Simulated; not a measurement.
# Effective band structure of EuMgAl4Si4 (Eu on 50 % of the Mg sites, one arrangement), part 2 of 3

Aim: the bands of EuMgAl4Si4 (Eu on 50 % of the Mg sites, one arrangement) unfolded onto the small cell's zone, to see what the second element does to them. Spin–orbit coupling is left out of the bands unless a step names it.

DFT, PBEsol+U, plane-wave PAW, default files, scalar-relativistic.

So far: The starting structure; Relaxation; Effective bands.

The structure was built from a prototype and need not be the compound's stable phase.

**3. Effective bands (continued)**

Shapes are the site's partial DOS without matrix elements, which overweights lines from ligand s bands. Intensity against emission energy less the core level's binding energy, zero at the Fermi level; read off at these points; 7 of 11 lines; values in % of the unpolarised maximum:

```
emission energy less the core level's binding energy (eV)  Si K-beta  Si K-beta, E along x  Si K-beta, E along y  Si K-beta, E along z  Si L2,3  Al K-beta  Al K-beta, E along x
                                                    -20.0      0.577                 0.564                 0.567                 0.598    0.303      0.657                 0.566
                                                    -19.0       1.02                 0.994                  1.01                  1.06    0.606       1.12                 0.923
                                                    -18.0      0.872                 0.852                 0.862                 0.901    0.470      0.997                 0.851
                                                    -17.0       1.37                  1.34                  1.36                  1.42    0.987       1.58                  1.32
                                                    -16.0      0.943                 0.920                 0.949                 0.959    0.633       1.18                  1.04
                                                    -15.0      0.591                 0.580                 0.588                 0.604    0.514      0.928                 0.897
                                                    -14.0      0.590                 0.578                 0.581                 0.611    0.669       1.10                  1.10
                                                    -13.0      0.716                 0.692                 0.692                 0.761     1.03       1.53                  1.56
                                                    -12.0       1.01                 0.946                 0.942                  1.15     1.96       2.53                  2.65
                                                    -11.0       2.00                  1.68                  1.66                  2.67     7.51       6.05                  6.57
                                                    -10.0       4.72                  3.95                  3.90                  6.32     29.3       18.4                  20.9
                                                     -9.0       6.78                  6.41                  6.36                  7.55     57.2       38.3                  39.5
                                                     -8.0       6.33                  6.48                  6.45                  6.06     98.0       55.0                  50.3
                                                     -7.0       7.05                  7.74                  7.78                  5.62     30.3       25.6                  24.8
                                                     -6.0       25.0                  29.3                  29.6                  16.1     8.57       19.5                  19.1
                                                     -5.0       49.2                  52.7                  53.1                  41.7     23.3       36.0                  34.5
                                                     -4.0       55.7                  55.6                  55.5                  55.9     27.9       56.0                  57.4
                                                     -3.0       76.1                  77.5                  77.1                  73.6     13.9       89.4                  86.6
                                                     -2.0       97.9                  94.6                  94.7                   105     12.1       93.1                  93.1
                                                     -1.5      100.0                  92.5                  93.7                   114     10.3       76.8                  78.8
                                                     -1.2       98.4                  89.2                  90.5                   115     9.48       65.4                  67.8
                                                     -1.0       94.0                  84.8                  85.7                   111     8.79       57.2                  59.4
                                                      0.0       35.3                  32.9                  32.7                  38.4     3.05       17.8                  18.5
                                                      1.0       6.58                  6.17                  6.18                  7.10    0.349       4.04                  4.12
```

Spin density in the ac plane at fractional y = 0.000, with atoms of Al and Eu within 0.2 Å of it.

Ten even steps from '_' (0 e/Å³) to '@' (15 e/Å³), each cell a mean:
```
**..____________________________________..++
__________________________________________..
____________________________________________
____________________________________________
____________________________________________
____________________________________________
____________________________________________
____________________________________________
____________________________________________
--..______________________________________..
@@--______________________________________**
**..____________________________________..++
__________________________________________..
____________________________________________
____________________________________________
____________________________________________
____________________________________________
____________________________________________
____________________________________________
____________________________________________
--..______________________________________..
@@--______________________________________**
```
Columns run along a (8.0 Å), rows up along c (8.2 Å). Atoms in or near the plane, at fractional coordinates: Al at (0.35, 0.33), Al at (0.35, 0.83), Al at (0.65, 0.17), Al at (0.65, 0.67), Eu at (0.00, 0.50), Eu at (0.00, 0.00).

ELF in the ac plane at fractional y = 0.000, with atoms of Al and Eu within 0.2 Å of it. It is the smooth field of the valence electrons, not physical close to the nuclei.

Ten even steps from '_' (0.05) to '@' (0.77), each cell a mean:
```
==@@##::..++%%@@@@####****##%%##++....##@@++
@@%%--__::**##++----**##****####++....++@@@@
++::__..==**--______++##****####**::__::++**
____..--**++__....__++##**##@@@@##--..____..
__..--++**++::__..==****##%%@@%%##++--..____
....::--++****######****##++----++**++--::..
______..--**%%@@@@##****==______--**++--..__
----..__..==##%%##******::__..__==**==..__..
@@@@**::__--**##******##--__..==**++..__--##
##@@@@==__--**######********%%@@##--__::%%@@
__##@@--__--##%%%%##****##%%@@@@**::..**@@==
==@@##::..++%%@@@@####****##%%##++....##@@++
@@%%--__::**##++----**##****####++....++@@@@
++::__..==**--______++##****####**::__::++**
____..--**++__....__++##**##@@@@##--..____..
__..--++**++::__..==****##%%@@%%##++--..____
....::--++****######****##++----++**++--::..
______..--**%%@@@@##****==______--**++--..__
----..__..==##%%##******::__..__==**==..__..
@@@@**::__--**##******##--__..==**++..__--##
##@@@@==__--**######********%%@@##--__::%%@@
__##@@--__--##%%%%##****##%%@@@@**::..**@@==
```
Columns run along a (8.0 Å), rows up along c (8.2 Å). Atoms in or near the plane, at fractional coordinates: Al at (0.35, 0.33), Al at (0.35, 0.83), Al at (0.65, 0.17), Al at (0.65, 0.67), Eu at (0.00, 0.50), Eu at (0.00, 0.00).

Valence density in the ac plane at fractional y = 0.000, with atoms of Al and Eu within 0.2 Å of it. It is the smooth field of the valence electrons, not physical close to the nuclei.

Ten steps, logarithmic in the rise over the least value, from '0' (0 e/Å³) to '9' (14 e/Å³), each cell a mean:
```
9741001111111111001479
6520011111111111001357
3200011000111111100134
0000010000111111100011
0000010001111111100000
0000011111111111110000
0000011111111000110000
2210001111111000110001
5531001111111001100024
8752001111111111100257
9862001111111111101369
9741001111111111001479
6520011111111111001357
3200011000111111100134
0000010000111111100011
0000010001111111100000
0000011111111111110000
0000011111111000110000
2210001111111000110001
5531001111111001100024
8752001111111111100257
9862001111111111101369
```
Columns run along a (8.0 Å), rows up along c (8.2 Å). Atoms in or near the plane, at fractional coordinates: Al at (0.35, 0.33), Al at (0.35, 0.83), Al at (0.65, 0.17), Al at (0.65, 0.67), Eu at (0.00, 0.50), Eu at (0.00, 0.00).

The spectra weight each projected shell by its atomic cross section (Dirac–Hartree–Slater) and angular factor, for unpolarised light with the analyser at 54.7° from the beam. Broadening, on top of any smearing of the DOS itself: a Gaussian of 0.1 eV and a Lorentzian of 0.05 eV plus 0.05 times the binding energy (full widths), Fermi edge at 300 K. Curves are cut 10 eV under the photon energy, above any shell that the free atom's threshold puts out of reach, or at the lower edge of the window: 11.2 eV at 21.2 eV, 20.9 eV at 150 eV, 20.9 eV at 1486.7 eV and 20.9 eV at 5950 eV. A star in tables and legends marks shells that hold the states left over by the projection (0.8 % of the filled ones), a stand-in for orbitals that the files don't project on. Dipole terms alone, which is rough above 3 keV; no background, satellites or final-state effects.

Share of each shell in the spectrum's area (%), by photon energy:

```
shell  21.2 eV  150 eV  1486.7 eV  5950 eV
Al 3s      4.9     1.7        3.5      3.9
Al 3p      5.2     2.6        0.9      0.3
Eu 5p      0.0     3.3       31.0     73.1
Eu 5d     49.3     0.1        3.3      2.8
Eu 4f     14.2    80.0       48.9      8.1
Si 3s      6.3     3.7        8.2      9.6
Si 3p     18.9     8.3        3.6      1.2
```

Cross sections used, in Mb an electron:

```
shell  21.2 eV  150 eV  1486.7 eV  5950 eV
Al 3s     0.15   0.028     3.5e-4   1.0e-5
Al 3p    0.070   0.018     4.0e-5   3.1e-7
Eu 5p        -   0.031     0.0017   1.1e-4
Eu 5d      2.6  0.0040     5.5e-4   1.3e-5
Eu 4f     0.21    0.62     0.0022   9.9e-6
Si 3s     0.13   0.041     5.3e-4   1.6e-5
Si 3p     0.15   0.034     8.8e-5   7.5e-7
```

The largest force component on a free atom is 0.014 eV/Å, so the atoms are at rest for these settings too. At the Fermi level the DOS is 3.64 states/eV a cell, and on the broadened curves Si 3p holds 47 % of the total there.

**4. Before relaxation**

The unrelaxed cell shows how much of the result comes from relaxation.

input.yaml reads:

```yaml
crystal:
  lattice:
    - [-4.1199853522, 0.0, 6.896789375]
    - [-4.1199853522, 0.0, -6.896789375]
    - [4.1199853522, -7.1360239565, 0.0]
  atoms:
    - { symbol: Si, position: [0.5448341667, 0.7884991667, 0.3333333334] }
    - { symbol: Si, position: [0.5448341667, 0.7884991667, 0.8333333334] }
    - { symbol: Si, position: [0.0448341667, 0.2884991667, 0.3333333334] }
    - { symbol: Si, position: [0.0448341667, 0.2884991667, 0.8333333334] }
    - { symbol: Si, position: [0.4551658334, 0.2115008334, 0.1666666667] }
    - { symbol: Si, position: [0.4551658334, 0.2115008334, 0.6666666666] }
    - { symbol: Si, position: [0.9551658334, 0.7115008334, 0.1666666667] }
    - { symbol: Si, position: [0.9551658334, 0.7115008334, 0.6666666666] }
    - { symbol: Al, position: [0.3493156666, 0.9840176667, 0.3333333334] }
    - { symbol: Al, position: [0.3493156666, 0.9840176667, 0.8333333334] }
    - { symbol: Al, position: [0.8493156667, 0.4840176666, 0.3333333334] }
    - { symbol: Al, position: [0.8493156667, 0.4840176666, 0.8333333334] }
    - { symbol: Al, position: [0.6506843334, 0.0159823334, 0.1666666667] }
    - { symbol: Al, position: [0.6506843334, 0.0159823334, 0.6666666666] }
    - { symbol: Al, position: [0.1506843334, 0.5159823334, 0.1666666667] }
    - { symbol: Al, position: [0.1506843334, 0.5159823334, 0.6666666666] }
    - { symbol: Mg, position: [0.5, 0.5, 0.5] }
    - { symbol: Mg, position: [0.5, 0.5, 0.0] }
    - { symbol: Eu, position: [0.0, 0.0, 0.5], spin: 7.0 }
    - { symbol: Eu, position: [0.0, 0.0, 0.0], spin: 7.0 }
magnetization:
  spin_polarized: true
kpoints:
  mp_grid: { grid: [6, 6, 4] }
scf:
  occupations: { method: fermi_dirac, width: 0.05 }
  n_extra_bands: 22
hamiltonian:
  xc: pbesol
  pseudopotentials: { kind: paw }
  hubbard: [{ species: Eu, l: f, u_eff: 6 }]
output:
  forces: true
  stress: true
  efg: { contact_densities: true }
  dos:
    projected:
      site_lists:
        Si1: [0, 1, 4, 5]
        Si3: [2, 3, 6, 7]
        Al9: [8, 9, 12, 13]
        Al11: [10, 11, 14, 15]
        Mg17: [16, 17]
        Eu19: [18, 19]
    de: 0.05
    e_range: [-30, 12]
    method: { smearing: { sigma: 0.1, scheme: gaussian } }
  eigenstates:
    kpoints:
      - [0.0, 0.0, 0.0]
      - [-0.05, -0.05, 0.0]
      - [-0.1, -0.1, 0.0]
      - [-0.15, -0.15, 0.0]
      - [-0.2, -0.2, 0.0]
      - [-0.25, -0.25, 0.0]
      # [... 36 more points ...]
      - [0.13888917, 0.13888917, 0.444445]
      - [0.166667, 0.166667, 0.333334]
    e_range: [-9.0, 4.0]
    unfold: { supercell_matrix: [[-1, 0, 1], [-1, 0, -1], [0, -2, 0]] }
```

Started as:

```console
> dft run input.yaml --threads 4 --pin off --max-ram 12288MiB --backend cpu --events-out ev --progress --plain --runs-dir out
```

It took 9.5 min on 4 threads of Intel Xeon Platinum 8259CL at 2.50GHz (Skylake/Cascade Lake), shared host; peak memory 4.5 GiB.

Numbers from this step:

| Quantity | Value |
| --- | --- |
| free energy | -30323.5514 eV |
| energy at zero smearing | -30323.5383 eV |
| smearing term TS | 0.02636 eV |
| Fermi energy | 7.448 eV |
| magnetization | 13.99 μB |
| pressure | -1.024 GPa |
| share of occupied states in no projected shell | 0.0075 of the occupied states in the window |
| DOS at the Fermi level | 3.223 states/eV/cell |

A(k,E), total, spin up over k along the path and E. Zero: Fermi level.

Values in eV⁻¹, 12 rows by 16 columns, each cell a mean:
```
1.94 1.16 1.01 1.34 0.88 0.45 0.99 1.98 2.15 2.14 2.30 1.11 1.14 0.83 1.07 0.85
1.85 0.92 0.32 0.20 0.96 0.33 0.50 0.60 1.52 1.58 1.11 0.95 1.39 2.26 2.14 1.64
2.34 1.53 0.95 0.84 0.27 0.56 0.23 0.58 1.99 2.24 0.89 0.39 0.91 1.33 0.76 0.25
1.16 1.48 1.57 1.00 0.53 0.39 0.59 1.48 1.36 2.05 3.06 1.84 1.28 1.70 1.31 1.20
4.34 4.22 4.08 3.98 4.05 3.85 4.28 4.00 4.21 3.91 3.76 4.61 4.49 3.79 3.88 4.00
0.61 1.26 1.35 2.11 2.00 2.36 1.34 1.57 0.92 0.55 1.25 1.71 1.78 2.04 1.94 0.77
0.08 0.53 0.95 1.00 1.14 0.39 1.21 0.86 0.14 0.15 0.95 1.40 0.66 0.13 0.51 1.50
0.11 0.52 1.29 0.97 1.18 1.61 1.66 1.08 0.14 0.37 0.23 0.19 1.06 0.31 0.17 0.63
0.82 0.75 0.69 0.88 1.01 1.38 0.88 0.48 0.84 0.57 0.05 0.05 0.50 1.53 1.71 1.73
0.18 0.06 0.08 0.26 0.16 0.10 0.09 0.06 0.14 0.10 0.02 0.02 0.05 0.32 0.30 0.16
0.09 0.15 0.76 0.76 0.81 0.81 0.92 0.41 0.09 0.06 0.02 0.03 0.10 0.76 0.91 0.92
0.91 0.86 0.29 1.07 1.18 1.22 0.60 0.62 0.91 0.58 0.02 0.15 0.90 0.98 1.09 1.13
```
Columns: k along the path (Å⁻¹) from 0 to 4.25 (not evenly spaced); rows upwards: E (eV) from -8.7 to 2.33.

[end of part 2 of 3]

[Logs are printed without paths, hosts, clocks, repeated set-up lines and the standing remarks that a program may print on its own settings, such as how far it seeks lower states.]

[Hosts, paths, dates, database ids (printed as entryN), source tags and the programs' standing remarks are cut or masked in the printed files.]

[Maps of the electrostatic potential energy from the program leave out the sawtooth potential of an applied field or a dipole correction, so their vacuum need not be flat; work functions include it.]
